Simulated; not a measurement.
# Li(100) / 5 layers LiCl / Li(100) under bias, part 2 of 2

Aim: the current through Li(100) / 5 layers LiCl / Li(100) against voltage, with the density solved under bias.

unnamed code; plane-wave DFT, PBE+D3(BJ), PAW files; relaxation of a short slab with its lowest layers held (the session's first sound run).

So far. Step 2 (Relaxing the junction's middle): One spacing between layers goes from 2.90 Å at the start to 2.29 Å. The largest force component on a free atom ends at 0.027 eV/Å, under the tolerance of 0.03, after 19 steps.

### Step 3. Under bias

Bulk layers are now laid under and over the relaxed middle, so that the leads repeat exactly. The density is solved on a 6×6 mesh with one point along the slab's normal, since vacuum closes the cell; the transmission takes a finer 16×16 mesh, because tunnelling weighs small parts of the zone. The current is taken at 300 K, and the energy step of 0.036 eV resolves that Fermi function; the density is filled with the wider smearing of 0.1 eV, which the coarser mesh needs. The outer part of each lead acts as a reservoir.

This step: plane-wave DFT, PBE, PAW files; density and current solved under bias between two reservoirs (Landauer), middle relaxed in a short slab, bulk layers laid on.

System of this step: Li(100) / 5 layers LiCl / Li(100). The cell holds 37 atoms: 32 Li and 5 Cl. Its edges and angles: a = 3.510 Å, b = 3.510 Å, c = 72.168 Å, α = 90.0°, β = 90.0°, γ = 90.0°. It derives from LiCl and Li. Regions: left lead, 14 atoms (14 Li); barrier, 10 atoms (5 Cl and 5 Li); right lead, 13 atoms (13 Li). Vacuum lies along c.

input.yaml

```yaml
crystal:
  lattice:
    - [3.51, 0.0, 0.0]
    - [0.0, 3.51, 0.0]
    - [0.0, 0.0, 72.1675948927]
  atoms:
    - { symbol: Li, position: [0.5, 0.5, 0.0969964429] }
    - { symbol: Li, position: [0.0, 0.0, 0.1213148368] }
    - { symbol: Li, position: [0.5, 0.5, 0.1456332308] }
    - { symbol: Li, position: [0.0, 0.0, 0.1699516247] }
    - { symbol: Li, position: [0.5, 0.5, 0.1942700186] }
    - { symbol: Li, position: [0.0, 0.0, 0.2185884125] }
    - { symbol: Li, position: [0.5, 0.5, 0.2429068064] }
    - { symbol: Li, position: [0.0, 0.0, 0.2672252003] }
    - { symbol: Li, position: [0.5, 0.5, 0.2915435942] }
    - { symbol: Li, position: [0.0, 0.0, 0.3158619881] }
    - { symbol: Li, position: [0.5, 0.5, 0.340180382] }
    - { symbol: Li, position: [0.0, 0.0, 0.3644987759] }
    - { symbol: Li, position: [0.5, 0.5, 0.3842515388] }
    - { symbol: Li, position: [0.0, 0.0, 0.4065959053] }
    - { symbol: Cl, position: [0.0, 0.0, 0.439632117] }
    - { symbol: Li, position: [0.5, 0.5, 0.4387710099] }
    - { symbol: Cl, position: [0.5, 0.5, 0.4746853153] }
    - { symbol: Li, position: [0.0, 0.0, 0.475143953] }
    - { symbol: Cl, position: [0.0, 0.0, 0.5100917019] }
    - { symbol: Li, position: [0.5, 0.5, 0.510195167] }
    - { symbol: Cl, position: [0.5, 0.5, 0.5454040387] }
    - { symbol: Li, position: [0.0, 0.0, 0.5450926987] }
    - { symbol: Cl, position: [0.0, 0.0, 0.5804505308] }
    - { symbol: Li, position: [0.5, 0.5, 0.5817199964] }
    - { symbol: Li, position: [0.0, 0.0, 0.6134033063] }
    - { symbol: Li, position: [0.5, 0.5, 0.6355012241] }
    - { symbol: Li, position: [0.0, 0.0, 0.659819618] }
    - { symbol: Li, position: [0.5, 0.5, 0.6841380119] }
    - { symbol: Li, position: [0.0, 0.0, 0.7084564058] }
    - { symbol: Li, position: [0.5, 0.5, 0.7327747997] }
    - { symbol: Li, position: [0.0, 0.0, 0.7570931936] }
    - { symbol: Li, position: [0.5, 0.5, 0.7814115875] }
    - { symbol: Li, position: [0.0, 0.0, 0.8057299814] }
    - { symbol: Li, position: [0.5, 0.5, 0.8300483753] }
    - { symbol: Li, position: [0.0, 0.0, 0.8543667692] }
    - { symbol: Li, position: [0.5, 0.5, 0.8786851632] }
    - { symbol: Li, position: [0.0, 0.0, 0.9030035571] }
kpoints:
  mp_grid: { grid: [6, 6, 1] }
hamiltonian:
  xc: pbe
scf:
  occupations: { method: fermi_dirac, width: 0.1 }
  max_iter: 80
output:
  current_voltage:
    leads: [[4, 6], [31, 33]]
    bias: [0.25, 0.5, 1.0]
    kmesh: [16, 16]
    de: 0.036
    electrode_ends: [13, 24]
  write_potential: true
  write_density: true
  volumetric_format: npy
  elf: true
```

Command:

```sh
$ dft run input.yaml --threads 8 --pin off --max-ram 14336MiB --backend cpu --events-out ev --progress --plain --runs-dir out
```

Numbers of over 12 decimals in the logs are rounded to 6 here.

The program printed:

```text
[...]
Crystal: 37 atoms, lattice volume = 889.112 Å³
Basis set: ecut = 420 eV, 17349 PW (Γ)
Bands: 103, of which v1, the nominal top of the filled ones, is band 66 counted from 1 (65 counted from 0)
Symmetry: 8 space group operations
[...]
k-points: 10 of 36
[...]
SCF iter   1: F=—  HF=-11964.642126 eV  |F-HF|=—  |Δ(HF+E_count)|=         —  Δρ=1.54e-3  dr2=5.20e0  ethr=1.77e-3  ⟨swp⟩=11.4  Hψ=6397  notcnv=0  defer=90
[...]
SCF iter  10: F=-11964.543587 eV  HF=-11964.543587 eV  |F-HF|=1.39e-8  |Δ(HF+E_count)|=   3.76e-9  Δρ=9.03e-7  dr2=2.22e-8  ethr=7.63e-11  ⟨swp⟩=21.7  Hψ=5215  notcnv=0
SCF 1 converged in 10 iterations: F = -11964.543587 eV  dr2 = 2.22e-8
[...]
bias +0 V, iteration  1: dr2 1.55e-3 eV, mean Fermi level 1.2957 eV
bias +0 V, iteration  2: dr2 1.39e-4 eV, mean Fermi level 1.2986 eV
bias +0 V, iteration  3: dr2 6.97e-6 eV, mean Fermi level 1.2988 eV
bias +0 V, iteration  4: dr2 3.49e-6 eV, mean Fermi level 1.2993 eV
bias +0 V, iteration  5: dr2 5.29e-7 eV, mean Fermi level 1.2991 eV
bias +0 V, iteration  6: dr2 5.85e-8 eV, mean Fermi level 1.2992 eV
bias +0.25 V, iteration  1: dr2 5.14e1 eV, mean Fermi level 1.2978 eV
bias +0.25 V, iteration  2: dr2 5.21e0 eV, mean Fermi level 1.2956 eV
bias +0.25 V, iteration  3: dr2 1.88e-1 eV, mean Fermi level 1.2972 eV
bias +0.25 V, iteration  4: dr2 1.89e-3 eV, mean Fermi level 1.2969 eV
bias +0.25 V, iteration  5: dr2 1.37e-5 eV, mean Fermi level 1.2968 eV
bias +0.25 V, iteration  6: dr2 1.84e-6 eV, mean Fermi level 1.2968 eV
bias +0.25 V, iteration  7: dr2 6.74e-7 eV, mean Fermi level 1.2968 eV
bias +0.25 V, iteration  8: dr2 8.35e-8 eV, mean Fermi level 1.2968 eV
bias +0.5 V, iteration  1: dr2 2.09e-5 eV, mean Fermi level 1.2940 eV
bias +0.5 V, iteration  2: dr2 1.92e-5 eV, mean Fermi level 1.2944 eV
bias +0.5 V, iteration  3: dr2 3.96e-6 eV, mean Fermi level 1.2943 eV
bias +0.5 V, iteration  4: dr2 1.45e-7 eV, mean Fermi level 1.2943 eV
bias +0.5 V, iteration  5: dr2 2.01e-8 eV, mean Fermi level 1.2942 eV
bias +1 V, iteration  1: dr2 5.84e-5 eV, mean Fermi level 1.2886 eV
bias +1 V, iteration  2: dr2 4.47e-5 eV, mean Fermi level 1.2892 eV
bias +1 V, iteration  3: dr2 5.45e-6 eV, mean Fermi level 1.2890 eV
bias +1 V, iteration  4: dr2 4.39e-7 eV, mean Fermi level 1.2889 eV
bias +1 V, iteration  5: dr2 2.05e-7 eV, mean Fermi level 1.2888 eV
bias +1 V, iteration  6: dr2 2.32e-8 eV, mean Fermi level 1.2888 eV
transmission: 220 of 2115 steps passed
transmission: 423 of 2115 steps passed
[...]
transmission: 2115 of 2115 steps passed
[...]
SCF converged after 10 iterations
Free energy (F): -11964.543587 eV
[...]
Internal energy: -11964.100926 eV  (E = F + TS)
E sigma→0 (E₀):  -11964.322256 eV
Entropy (-TS):   -0.442661 eV (-11.964 meV/atom)
Fermi energy:    1.297676 eV
[...]
--- Band table (eV; the first three rows and the last of 10) ---
  k-point 0: bands = [... 62 lower, -0.6393, -0.4278, -0.0884, 0.1881, 0.5287, 0.8587, 1.2047, 1.5692, ... 33 higher]
  k-point 1: bands = [... 62 lower, -0.3921, -0.1834, 0.1532, 0.4258, 0.7620, 1.0873, 1.4263, 1.7851, ... 33 higher]
  k-point 2: bands = [... 62 lower, 0.3201, 0.5087, 0.8171, 1.0531, 1.3405, 1.5912, 1.8330, 2.0202, ... 33 higher]
  k-point 9: bands = [... 62 lower, 2.0768, 2.0768, 2.3586, 2.3586, 2.4861, 2.4861, 2.8550, 2.8550, ... 33 higher]
--- Current–voltage curve ---
  leads      : [4, 6] from 7.00 to 26.30 and [31, 33] from 45.86 to 65.17 Å, reservoirs outside 19.28 and 52.88
  electrodes : end at 29.34 and 44.27 Å
  density    : 157 bands, filled at a thermal energy of 1.000e-1 eV; current at 300 K
  bias (V)   current (A)   every other point   every other energy   edges, levels   drop (V)   electrons moved   misfit (meV)   iterations
        +0      0.0000e0            0.0000e0             0.0000e0        0.0000e0     +0.000            0.00e0           23.3   6
     +0.25     1.4138e-9           1.4770e-9            1.4132e-9      3.6164e-13     +0.249           1.11e-3           23.5   8
      +0.5     1.9846e-9           1.5414e-9            1.9842e-9      1.8541e-13     +0.498           2.19e-3           23.7   5
        +1     1.0976e-9           1.1065e-9            1.0982e-9      1.2576e-13     +0.997           4.31e-3           24.1   6
  At 0 V the conductance is 6.2096e-9 S, 5.0402e10 S/m².
```

It took 7.6 min on 8 threads of Intel Xeon Platinum 8259CL at 2.50GHz (Skylake/Cascade Lake), shared host; peak memory 5.3 GiB; 47 min of CPU time.

Reading the cycles: dr2 is the Hartree energy of the density residual (eV), the measure of convergence; HF is the Harris–Foulkes estimate of the energy, which meets the free energy F at convergence.

This run has no spin polarisation although its electron count is odd.

This step gave:

```yaml
free_energy: -11964.5436 eV
energy_at_zero_smearing: -11964.3223 eV
fermi_energy: 1.298 eV
conductance_at_0_v: 5.04e10 S/m²
conductance_at_0_v_per_cell: 8.01e-5 G₀
current_at_0p25_v: 1.41e-9 A
voltage_drop_at_0p25_v: 0.2492 V
current_at_0p5_v: 1.98e-9 A
voltage_drop_at_0p5_v: 0.4984 V
current_at_1_v: 1.10e-9 A
voltage_drop_at_1_v: 0.9970 V
cell_area: 12.32 Å²
i_v_at_the_lowest_positive_bias_per_cell: 7.30e-5 G₀
```

Cell area 12.320 Å². The current through one cell, I by bias:

```
bias (V)  current through one cell, I (nA)
   0.000                                 0
   0.250                              1.41
   0.500                              1.98
   1.000                              1.10
```

Curves for up to five of the biases; the window between the two Fermi levels is ±V/2. The transmission per spin, zone mean by energy, zero at the mean Fermi level; read off at these points:

```
energy (eV)     0 V  0.25 V   0.5 V     1 V
     -0.792       -       -       -  3.7e-6
     -0.720       -       -       -  4.2e-6
     -0.648       -       -       -  4.8e-6
     -0.612       -       -       -  5.0e-6
     -0.540       -       -  1.6e-5  2.1e-5
     -0.468       -       -  1.9e-5  2.3e-5
     -0.396       -  2.5e-5  2.2e-5  2.1e-5
     -0.360       -  3.5e-5  2.4e-5  2.2e-5
     -0.288  4.3e-5  4.5e-5  2.9e-5  2.4e-5
     -0.216  5.0e-5  4.6e-5  4.4e-5  2.3e-5
     -0.144  5.8e-5  5.6e-5  5.5e-5  1.5e-5
     -0.108  6.3e-5  6.0e-5  6.1e-5  1.4e-5
     -0.036  7.3e-5  6.8e-5  6.1e-5  9.7e-6
      0.000  7.9e-5  7.3e-5  5.2e-5  8.3e-6
      0.036  8.7e-5  7.8e-5  6.2e-5  8.7e-6
      0.108  1.0e-4  8.7e-5  4.1e-5  7.7e-6
      0.144  1.1e-4  8.6e-5  3.7e-5  7.8e-6
      0.216  1.3e-4  6.6e-5  1.9e-5  6.3e-6
      0.252  1.4e-4  5.4e-5  1.5e-5  8.9e-6
      0.288  1.3e-4  4.3e-5  1.6e-5  9.3e-6
      0.360       -  3.4e-5  1.4e-5  9.7e-6
      0.396       -  2.4e-5  1.3e-5  1.0e-5
      0.468       -       -  2.8e-5  1.2e-5
      0.540       -       -  1.5e-5  1.5e-5
      0.612       -       -       -  1.4e-5
      0.648       -       -       -  1.4e-5
      0.720       -       -       -  1.3e-5
      0.792       -       -       -  1.1e-5
```

Table of open channels of the leads at 0 V, zone mean by energy, zero at the Fermi level:

```
energy (eV)  channels left  channels right
     -0.288           1.11            1.11
     -0.252           1.08            1.08
     -0.216           1.11            1.11
     -0.180           1.14            1.14
     -0.144           1.14            1.14
     -0.108           1.16            1.16
     -0.072           1.16            1.16
     -0.036           1.19            1.16
      0.000           1.16            1.18
      0.036           1.22            1.19
      0.072           1.22            1.22
      0.108           1.22            1.22
      0.144           1.22            1.22
      0.180           1.22            1.22
      0.216           1.29            1.25
      0.252           1.30            1.29
      0.288           1.29            1.33
```

Hartree potential energy less that at 0 V, planar mean against z:

```
z (Å)  0.25 V (eV)  0.5 V (eV)  1 V (eV)
  0.0     -0.00351    -0.00735   -0.0135
  2.5       0.0591       0.118     0.237
  5.0        0.115       0.231     0.462
  7.5        0.123       0.245     0.490
 10.0        0.123       0.245     0.490
 12.5        0.123       0.245     0.490
 15.0        0.123       0.245     0.490
 17.5        0.122       0.245     0.489
 20.0        0.123       0.245     0.490
 22.5        0.122       0.244     0.488
 25.0        0.122       0.244     0.488
 27.5        0.121       0.243     0.485
 30.0        0.123       0.245     0.491
 32.5       0.0828       0.166     0.333
 35.0       0.0362      0.0727     0.146
 37.5      -0.0127     -0.0251   -0.0494
 40.0      -0.0609      -0.122    -0.242
 42.5       -0.107      -0.213    -0.426
 45.0       -0.129      -0.259    -0.519
 47.5       -0.128      -0.256    -0.513
 50.0       -0.128      -0.255    -0.511
 52.5       -0.127      -0.253    -0.508
 55.0       -0.125      -0.251    -0.502
 57.5       -0.128      -0.256    -0.512
 60.0       -0.128      -0.255    -0.510
 62.5       -0.127      -0.256    -0.513
 65.0       -0.128      -0.256    -0.514
 67.5       -0.116      -0.232    -0.463
 70.0      -0.0574      -0.115    -0.230
```

Valence density in the ca plane at fractional y = 0.000, with atoms of Li and Cl within 0.2 Å of it. It is the smooth field of the valence electrons, not physical close to the nuclei.

Values in e/Å³, 5 rows by 16 columns, each cell a mean:
```
0.0 0.0 1.3 0.4 0.1 1.2 0.5 0.9 1.3 0.2 1.3 0.4 0.8 1.4 0.3 1.2
0.0 0.1 0.1 0.1 0.1 0.1 0.0 0.2 0.3 0.1 0.1 0.0 0.2 0.4 0.1 0.1
0.0 0.1 0.1 0.1 0.1 0.1 0.0 0.1 0.1 0.0 0.1 0.0 0.1 0.1 0.0 0.1
0.0 0.0 0.1 0.1 0.1 0.1 0.1 0.3 0.6 0.1 0.1 0.1 0.3 0.7 0.1 0.1
0.0 0.0 2.5 0.7 0.1 2.4 0.9 1.0 1.2 0.3 2.6 0.7 0.9 1.2 0.4 2.4
```
Columns run along c (16.0 Å, from fractional 0.33 to 0.55 of the cell), rows up along a (3.5 Å). Atoms in or near the plane, at fractional coordinates: Li at (0.36, 0.00), Li at (0.41, 0.00), Cl at (0.44, 0.00), Li at (0.48, 0.00), Cl at (0.51, 0.00), Li at (0.55, 0.00).

ELF in the ca plane at fractional y = 0.000, with atoms of Li and Cl within 0.2 Å of it. It is the smooth field of the valence electrons, not physical close to the nuclei.

Values in units of 1e-1, 5 rows by 16 columns, each cell a mean:
```
3.3 4.1 3.6 2.3 5.0 3.4 2.5 8.0 7.6 4.9 3.7 2.1 7.9 7.5 5.7 3.4
5.6 6.1 3.7 4.7 6.9 4.2 1.3 4.5 6.1 1.6 0.3 0.3 4.0 6.3 2.1 0.3
6.2 6.6 6.7 6.5 7.2 7.2 2.3 1.0 1.4 0.3 0.5 0.3 0.7 1.5 0.4 0.5
5.1 5.6 2.2 3.4 6.6 2.6 1.0 6.1 7.7 2.6 0.4 0.4 5.6 7.8 3.2 0.3
2.9 3.7 5.4 2.8 4.5 5.0 3.5 8.1 6.6 5.4 5.6 3.0 8.1 6.4 6.1 5.1
```
Columns run along c (16.0 Å, from fractional 0.33 to 0.55 of the cell), rows up along a (3.5 Å). Atoms in or near the plane, at fractional coordinates: Li at (0.36, 0.00), Li at (0.41, 0.00), Cl at (0.44, 0.00), Li at (0.48, 0.00), Cl at (0.51, 0.00), Li at (0.55, 0.00).

Electrostatic potential energy in the ca plane at fractional y = 0.000, with atoms of Li and Cl within 0.2 Å of it. With pseudopotentials it is smooth inside the atoms' cores, unlike the true potential.

Ten even steps from '0' (-45 eV) to '9' (4 eV), each cell a mean:
```
89999853479999633688600048985237885000489842
99999987789999877899853479998778998534799886
99999999999999999999998899999999999988999999
99999999999999999999999999999999999999999999
99999999999999999999999999999999999999999999
99999999999999999999999999999999999999999999
99999998899999988999986789998889999767899988
99999975589999755789720158986458997201689864
89999841269999621588500038984126885000389731
```
Columns run along c (16.0 Å, from fractional 0.33 to 0.55 of the cell; values clipped at the 3rd and 97th percentile), rows up along a (3.5 Å). Atoms in or near the plane, at fractional coordinates: Li at (0.36, 0.00), Li at (0.41, 0.00), Cl at (0.44, 0.00), Li at (0.48, 0.00), Cl at (0.51, 0.00), Li at (0.55, 0.00).

The biased cycles converged, and the potential of a lead differs from one period to the next by at most 24 meV, within some hundredths of an eV as wanted.

By hand: at 1 V the transmission averages 1.4e-5 per spin between −V/2 and V/2, so I ≈ G0 T V = 7.748×10⁻⁵ S × 1.4e-5 × 1 V = 1.1e-9 A, against 1.1e-9 A from the program's sum.

### Step 4. Slope of the curve

This step: plane-wave DFT, PBE, PAW files; density and current solved under bias between two reservoirs (Landauer), differences of the sweep.

The dI/dV by differences by bias:

```
bias (V)  dI/dV by differences (G0 a cell)
   0.125                            7.3e-5
   0.375                            2.9e-5
   0.750                           -2.3e-5
```

### Step 5. What came out

| Item | Value |
| --- | --- |
| conductance at 0 V | 5.0e10 S/m² |
| current density at 0.25 V | 1.15e10 A/m² |
| current density at 0.5 V | 1.61e10 A/m² |
| current density at 1 V | 8.91e9 A/m² |
| voltage drop at 1 V | 0.997 V |

What this shows: The junction passes 8.9e9 A/m² at 1 V and has a conductance of 5.0e10 S/m² at 0 V. With 8.0e-5 G0 per surface cell the junction is in the tunnelling regime. 99.7 % of the bias falls between the cuts in the two leads at 1 V, the rest at the reservoirs. I/V changes by a factor of 0.19 from 0.25 to 1 V: the curve is sublinear. The current falls between 0.5 and 1 V, a negative differential conductance; with so few voltages its onset is rough. On every other k-point the current differs by up to 22 % (at 0.5 V), so the mesh isn't converged. A semilocal functional makes the barrier's gap too small, which is expected to leave the current too high. The LiCl is strained by -3.2 % in plane.

[Logs are printed without paths, hosts, clocks, repeated set-up lines and the standing remarks that a program may print on its own settings, such as how far it seeks lower states.]

[Hosts, paths, dates, database ids (printed as entryN), source tags and the programs' standing remarks are cut or masked in the printed files.]
